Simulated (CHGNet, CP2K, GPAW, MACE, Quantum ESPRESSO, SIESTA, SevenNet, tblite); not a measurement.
**Codes compared on Σ7 (111) twist boundary in a MgS-YS solid solution (84 atoms)**

Aim: run Σ7 (111) twist boundary in a MgS-YS solid solution (84 atoms) in several programs and set results side by side. A plane-wave run serves as the reference.

Main program and level: Quantum ESPRESSO 7.5; Kohn-Sham DFT, PBE, SSSP efficiency 1.3.0 pseudopotentials, plane waves.

**1. The starting structure**

The cell holds 84 atoms: 38 Mg, 42 S and 4 Y. Cell: a = 9.782 Å, b = 9.782 Å, c = 19.373 Å, α = 90.0°, β = 90.0°, γ = 120.0°. Rock-salt MgS lattice (a = 5.2289 Å, the value set for the mixture); two grains turned against each other by 38.21 deg about [111]; 1 x 1 coincidence cells, 1 lattice periods a grain, two boundaries a cell, upper grain shifted by [0, 0] of the boundary cell and opened by 0.63 Å, no atom removed; 4 of 42 Mg sites given to Y at random (lattice constant by Vegard's rule between MgS and YS); not relaxed, displaced by a Gaussian of 0.02 Å. Then every atom was moved at random, 0.05 Å r.m.s. a Cartesian component. Regions: lower grain, 42 atoms (20 Mg, 21 S and 1 Y); upper grain, 42 atoms (18 Mg, 21 S and 3 Y). The structure's axis is c.

**2. The reference run**

pw.in

```
&control
  calculation = 'scf'
  pseudo_dir = './pseudo'
  outdir = './tmp'
  disk_io = 'none'
  tprnfor = .true.
  tstress = .true.
/
&system
  ibrav = 0
  nat = 84
  ntyp = 3
  ecutwfc = 45
  ecutrho = 360
  nosym = .true.
  occupations = 'smearing'
  smearing = 'fd'
  degauss = 0.003675
/
&electrons
  conv_thr = 4.2e-07
  electron_maxstep = 100
  mixing_beta = 0.2
  mixing_mode = 'local-TF'
  diagonalization = 'david'
/
ATOMIC_SPECIES
Mg 24.305 Mg.upf
S 32.060 S.upf
Y 88.906 Y.upf
CELL_PARAMETERS angstrom
9.78238 0.00000 0.00000
-4.89119 8.47179 0.00000
0.00000 0.00000 19.37344
ATOMIC_POSITIONS crystal
Mg 0.86032 0.56704 0.00142
S 0.09355 0.61765 0.08324
Mg 0.71029 0.13320 0.00136
S 0.95521 0.19767 0.07908
Mg 0.91015 0.37802 0.16022
S 0.13000 0.42232 0.23020
Mg 0.96172 0.18732 0.31446
S 0.19225 0.23527 0.39019
Mg 0.57595 0.71569 0.99879
S 0.81071 0.75726 0.08045
Mg 0.76009 0.95588 0.15395
S 0.00070 0.99762 0.23620
[... 68 atom lines left out ...]
Mg 0.10763 0.48054 0.81133
S 0.32722 0.66278 0.89039
Mg 0.23475 0.18084 0.81300
S 0.48926 0.38218 0.89207
K_POINTS gamma
```

The run is started by

```
$ OMP_NUM_THREADS=1 mpirun -np 4 pw.x -in pw.in > output.txt
```

Output:

```text
Program PWSCF
     gamma-point specific algorithms are used
     one sub-group per band group will be used
     scalapack distributed-memory algorithm (size of sub-group:  2*  2 procs)
     Parallelization info
     sticks:   dense  smooth     PW     G-vecs:    dense   smooth      PW
     Min        2115    1061    266               312415   110533   13803
     Max        2118    1066    269               312430   110534   13806
     Sum        8467    4255   1069              1249691   442135   55219
     bravais-lattice index     =            0
     lattice parameter (alat)  =      18.4860  a.u.
     unit-cell volume          =   10834.8538 (a.u.)^3
     number of atoms/cell      =           84
     number of atomic types    =            3
     number of electrons       =       372.00
[... lines left out ...]
     scf convergence threshold =      4.2E-07
[... lines left out ...]
     number of k points=     1  Fermi-Dirac smearing, width (Ry)=  0.0037
[... lines left out ...]
     total energy              =   -2648.30841689 Ry
[... lines left out ...]
     total energy              =   -2646.79017488 Ry
[... lines left out ...]
     total energy              =   -2647.45147944 Ry
[... lines left out ...]
     total energy              =   -2647.43864702 Ry
[... lines left out ...]
     total energy              =   -2647.43864724 Ry
[... lines left out ...]
    -7.9806  -7.8896  -7.4106  -7.2857  -7.2258  -7.2109  -7.1498  -7.1263
[...]
8.6379   8.6980   8.7921   8.8377   8.9168   9.0032   9.0250   9.0698
     9.1034   9.1850   9.2178   9.2962   9.3256   9.3290   9.4004   9.4367
     9.4967   9.5535   9.6054   9.6395   9.6832   9.7172   9.7787
     the Fermi energy is     7.7590 ev
!    total energy              =   -2647.43864694 Ry
     estimated scf accuracy    <       0.00000035 Ry
     smearing contrib. (-TS)   =      -0.01336642 Ry
     internal energy E=F+TS    =   -2647.42528052 Ry
     The total energy is F=E-TS. E is the sum of the following terms:
     one-electron contribution =    -212.91334749 Ry
     hartree contribution      =     275.61132893 Ry
     xc contribution           =    -509.55721891 Ry
     ewald contribution        =   -1012.17753687 Ry
     one-center paw contrib.   =   -1188.38850617 Ry
     convergence has been achieved in  18 iterations
     negative rho (up, down):  1.736E-01 0.000E+00
     Forces acting on atoms (cartesian axes, Ry/au):
     atom    1 type  1   force =    -0.00678477    0.00335535    0.00641072
     atom    2 type  2   force =     0.00352935    0.00157397   -0.05066485
     atom    3 type  1   force =     0.01086993    0.01485245    0.00552196
[...]
atom   83 type  1   force =     0.01641384    0.00876362    0.03519803
     atom   84 type  2   force =    -0.02323425    0.01880808   -0.04400545
     Total force =     0.492455     Total SCF correction =     0.001512
     Computing stress (Cartesian axis) and pressure
     negative rho (up, down):  1.736E-01 0.000E+00
          total   stress  (Ry/bohr**3)                   (kbar)     P=       28.15
   0.00027056   0.00001751   0.00000992           39.80        2.58        1.46
   0.00001751   0.00022136   0.00003604            2.58       32.56        5.30
   0.00000992   0.00003604   0.00008208            1.46        5.30       12.07
     Message from routine punch:
     Nothing written, as per user request (disk_io='none')
```

Run time: 6.8 min. Hardware: 4 MPI ranks of AMD EPYC 7571, shared host; peak memory 3.9 GiB; 27 min of CPU time.

Banners, paths, timers and routine set-up lines are dropped from the logs unmarked, and long logs keep their key lines alone; longer cuts are marked.

Numbers from this run:

```
r.m.s. force component : 0.7976 eV/Å
longest force          : 6.324 eV/Å
pressure               : 2.814 GPa
```

**3. Structure statistics**

Density 2.72 g/cm³, 19.11 Å³ an atom.

g(r), total and by pair (bins of 0.2 Å):

| r (Å) | total | S-S | S-Mg | S-Y | Mg-Mg | Mg-Y | Y-Y |
| --- | --- | --- | --- | --- | --- | --- | --- |
| 2.10 | 0.04 | 0.00 | 0.00 | 0.81 | 0.00 | 0.00 | 0.00 |
| 2.30 | 0.27 | 0.00 | 0.59 | 0.00 | 0.00 | 0.00 | 0.00 |
| 2.50 | 2.34 | 0.00 | 4.53 | 6.00 | 0.00 | 0.00 | 0.00 |
| 2.70 | 3.21 | 0.00 | 6.54 | 5.31 | 0.00 | 0.00 | 0.00 |
| 2.90 | 0.15 | 0.00 | 0.29 | 0.48 | 0.00 | 0.00 | 0.00 |
| 3.10 | 0.17 | 0.00 | 0.39 | 0.00 | 0.00 | 0.00 | 0.00 |
| 3.30 | 0.00 | 0.00 | 0.00 | 0.00 | 0.00 | 0.00 | 0.00 |
| 3.50 | 0.71 | 1.84 | 0.16 | 0.00 | 0.56 | 1.31 | 0.00 |
| 3.70 | 4.50 | 8.26 | 0.23 | 0.56 | 9.04 | 10.45 | 0.00 |
| 3.90 | 0.85 | 1.51 | 0.08 | 0.00 | 1.79 | 1.68 | 0.00 |
| 4.10 | 0.27 | 0.30 | 0.21 | 0.00 | 0.41 | 0.24 | 0.00 |
| 4.30 | 0.29 | 0.32 | 0.30 | 0.80 | 0.15 | 0.24 | 0.00 |
| 4.50 | 1.75 | 0.04 | 3.46 | 3.39 | 0.04 | 0.20 | 0.00 |
| 4.70 | 0.64 | 0.33 | 0.94 | 0.88 | 0.41 | 0.19 | 0.00 |
| 4.90 | 0.23 | 0.27 | 0.17 | 0.31 | 0.26 | 0.34 | 0.00 |
| 5.10 | 0.58 | 1.07 | 0.20 | 0.14 | 0.88 | 0.80 | 0.00 |
| 5.30 | 0.96 | 1.41 | 0.38 | 0.26 | 1.68 | 1.36 | 5.69 |
| 5.50 | 0.27 | 0.29 | 0.25 | 0.13 | 0.38 | 0.00 | 0.00 |
| 5.70 | 1.39 | 0.20 | 2.59 | 2.31 | 0.27 | 0.00 | 0.00 |
| 5.90 | 2.72 | 0.21 | 5.24 | 5.72 | 0.08 | 0.25 | 0.00 |
| 6.10 | 0.32 | 0.31 | 0.42 | 0.10 | 0.17 | 0.34 | 0.00 |
| 6.30 | 1.73 | 3.07 | 0.56 | 0.85 | 2.62 | 2.72 | 3.96 |
| 6.50 | 1.74 | 2.96 | 0.20 | 0.36 | 3.49 | 4.12 | 1.84 |
| 6.70 | 0.41 | 0.56 | 0.32 | 0.00 | 0.57 | 0.19 | 0.00 |
| 6.90 | 0.29 | 0.50 | 0.13 | 0.08 | 0.41 | 0.44 | 0.00 |
| 7.10 | 0.39 | 0.24 | 0.47 | 0.53 | 0.35 | 0.42 | 0.00 |
| 7.30 | 1.07 | 1.73 | 0.44 | 0.43 | 1.60 | 1.95 | 1.47 |
| 7.50 | 0.85 | 1.42 | 0.22 | 0.20 | 1.70 | 1.06 | 0.00 |

Bonds by pair of elements; cutoffs follow the first minimum of g(r), held within bounds set by covalent radii, and pairs that aren't listed don't count as bonded:

```csv
pair A-B,cutoff (Å),bonds,mean length (Å),spread (Å),shortest (Å),B about A,A about B
S-Mg,2.93,201,2.61,0.1,2.24,4.79,5.29
S-Y,3.45,22,2.59,0.133,2.20,0.524,5.5
```

How many atoms have how many bonded neighbours:

| element | mean | 3 | 4 | 5 | 6 |
| --- | --- | --- | --- | --- | --- |
| Mg | 5.29 | 2 | 10 | 1 | 25 |
| S | 5.31 | 1 | 13 | 0 | 28 |
| Y | 5.5 | 0 | 1 | 0 | 3 |

**4. The ladder**

The programs:
- CHGNet: machine-learned potential, published weights.
- CP2K 2026.2: Gaussian basis with GTH pseudopotentials and a plane-wave density; labels give functional, basis (MOLOPT sets; SR short-range, UZH the newer set with its own potentials), grid cutoff/relative cutoff and solver (OT: orbital transformation; TRS4, TC2, SIGN: linear-scaling purification with its sparsity filter), or its built-in tight binding.
- MACE: machine-learned potential, published weights.
- Quantum ESPRESSO 7.5: plane waves; labels (QE) give functional, pseudopotential set and cutoffs of waves/density.
- SIESTA 5.4.2: numerical atomic orbitals, whose automatically made sets are far from complete, with PseudoDojo norm-conserving potentials that we converted to its format (checked against plane waves on the same files for H, C, O, Si, Ge and Ca alone); labels give functional, basis size, energy shift and mesh cutoff.
- SevenNet: machine-learned potential, published weights.
- tblite 0.8.0: extended tight binding, driven from Python.

All use the same cell and atoms; the electronic-structure runs use the same k-mesh, and an electronic temperature of 580 K (0.05 eV) where levels are smeared.

Differences are against the plane-wave reference, forces as r.m.s. over components; share is that over the reference's r.m.s. force, slope the least-squares factor from reference forces to these. Total energies of different programs have different zeros and aren't compared.

```
                                                          run  Δ force, r.m.s. (meV/Å)  share (%)  slope  Δ pressure (GPa)  cores  CPU time  memory (GiB)
                                                    reference                        -          -      -                 -      4    27 min           3.9
                                      CHGNet r2SCAN potential                      297       37.3  0.715             -2.01      1         -             -
CP2K PBE, DZVP-MOLOPT-SR, 420/50 Ry, diagonalisation (coarse)                     1683        211  1.068              1.93      2         -             -
                                  MACE MP-0b2 small potential                      175       22.0  0.977             -1.10      1         -             -
                                  QE PBE, gbrv-1.5, 40/200 Ry                     6.36      0.797  1.001             0.195      4    34 min           2.5
                  SIESTA PBE, DZP, shift 0.01 Ry, mesh 500 Ry                      104       13.1  1.064             0.479      2         -             -
                  SIESTA PBE, DZP, shift 0.02 Ry, mesh 500 Ry                     85.9       10.8  1.041             -2.33      2         -             -
                  SIESTA PBE, TZP, shift 0.01 Ry, mesh 500 Ry                     84.7       10.6  1.048             0.396      4         -             -
               SIESTA PBEsol, DZP, shift 0.01 Ry, mesh 500 Ry                      104       13.1  1.028             -1.69      2         -             -
                                      SevenNet l3i5 potential                      124       15.5  0.960            -0.665      1         -             -
                                              tblite GFN1-xTB                      373       46.8  0.739             -3.35      1         -             -
```

Rows marked coarse were listed beforehand as settings not expected to be converged; some can still land near the reference.

CPU time is summed over cores on a shared host, where runs went side by side, so it is rough. Memory under MPI is the largest rank's times the ranks.

Runs without a result: GPAW PBE, LCAO dzp, h 0.2 Å (cut off at its time limit); GPAW PBE, LCAO szp(dzp), h 0.2 Å (cut off at its time limit); GPAW PBE, LCAO dzp, h 0.2 Å, other mixer settings (cut off at its time limit).

Mean charges by element (e), by run and scheme:

| run | scheme | Mg | S | Y |
| --- | --- | --- | --- | --- |
| SIESTA PBE, DZP, shift 0.01 Ry, mesh 500 Ry | Hirshfeld | +0.28 | -0.26 | +0.10 |
| SIESTA PBE, DZP, shift 0.02 Ry, mesh 500 Ry | Hirshfeld | +0.25 | -0.23 | +0.07 |
| SIESTA PBE, TZP, shift 0.01 Ry, mesh 500 Ry | Hirshfeld | +0.28 | -0.27 | +0.11 |
| SIESTA PBEsol, DZP, shift 0.01 Ry, mesh 500 Ry | Hirshfeld | +0.26 | -0.25 | +0.09 |
| tblite GFN1-xTB | Mulliken | +0.43 | -0.43 | +0.48 |

**5. Outcome**

```json
{
 "reference r.m.s. force component": "0.798 eV/Å",
 "nearest in forces": "QE PBE, gbrv-1.5, 40/200 Ry, 0.80 %",
 "farthest in forces": "CP2K PBE, DZVP-MOLOPT-SR, 420/50 Ry, diagonalisation (coarse), 211 %"
}
```

In words: PBE on plane waves or a grid with other potentials, cutoffs or grids, coarse settings apart, differs from the reference by 0.80 % (QE PBE, gbrv-1.5, 40/200 Ry) of the r.m.s. force; this holds the reference's own error, so differences of a few per cent don't tell which side is nearer the exact PBE result. The PBE runs in local orbitals, coarse settings apart, differ by 11 % (SIESTA PBE, TZP, shift 0.01 Ry, mesh 500 Ry) to 13 % (SIESTA PBE, DZP, shift 0.01 Ry, mesh 500 Ry); basis, grid and potentials can all enter. Tight binding differs by 47 % (tblite GFN1-xTB); it is another model, with fitted parameters of its own, and the xTB methods hold dispersion. Machine-learned potentials differ by 16 % (SevenNet l3i5 potential) to 37 % (CHGNet r2SCAN potential); they were trained on other programs' data, some at another functional. Rows with another functional or a dispersion term differ by 13 % (SIESTA PBEsol, DZP, shift 0.01 Ry, mesh 500 Ry), which mixes the change of model with differences of basis and potentials. Runs with settings chosen to be coarse differ by 211 % (CP2K PBE, DZVP-MOLOPT-SR, 420/50 Ry, diagonalisation), their programs' other errors included. In pressure, SIESTA PBE, DZP, shift 0.02 Ry, mesh 500 Ry misses by -2.3 GPa, at the same functional. Charges hang on model, scheme and program or settings: among these rows the mean for Y runs from +0.07 to +0.48 e. In the reference: levels near the Fermi energy are neither full nor empty under the smearing, so no gap is quoted. In the reference: for some of the pairs, g(r) has its first main peak near 3.69 Å (S-S), 2.62 Å (S-Mg), 2.59 Å (S-Y), 3.70 Å (Mg-Mg) and 3.69 Å (Mg-Y). Periodic xTB results under one method name differ between programs and library versions. The potentials hold different valence shells: 372 electrons in the reference, 676 in SIESTA, 676 in Quantum ESPRESSO with GBRV and 676 in CP2K with DZVP-MOLOPT-SR; this bears on differences. The reference's pressure holds the uncorrected Pulay stress of its 45 Ry basis, so small pressure differences, and their order, may be the reference's own error. Machine-learned potentials mimic data converged in k, so the reference's own k-point error enters their differences. The host structure and its lattice constant were typed by rule, without a check against the phase diagram. The reference's pressure of 2.8 GPa belongs to a cell and atoms that aren't relaxed at this level. The electronic-structure runs sample only Γ, in a cell whose shortest periodic width is 8 Å, which is coarse for a cell with partly filled levels.

[Also dropped from logs without a mark: logging warnings of Python, and SIESTA's first energy breakdown and zero terms.]

[Logs are printed without paths, hosts, clocks, repeated set-up lines and the standing remarks that a program may print on its own settings, such as how far it seeks lower states.]

[Hosts, paths, dates, database ids (printed as entryN), source tags and the programs' standing remarks are cut or masked in the printed files.]
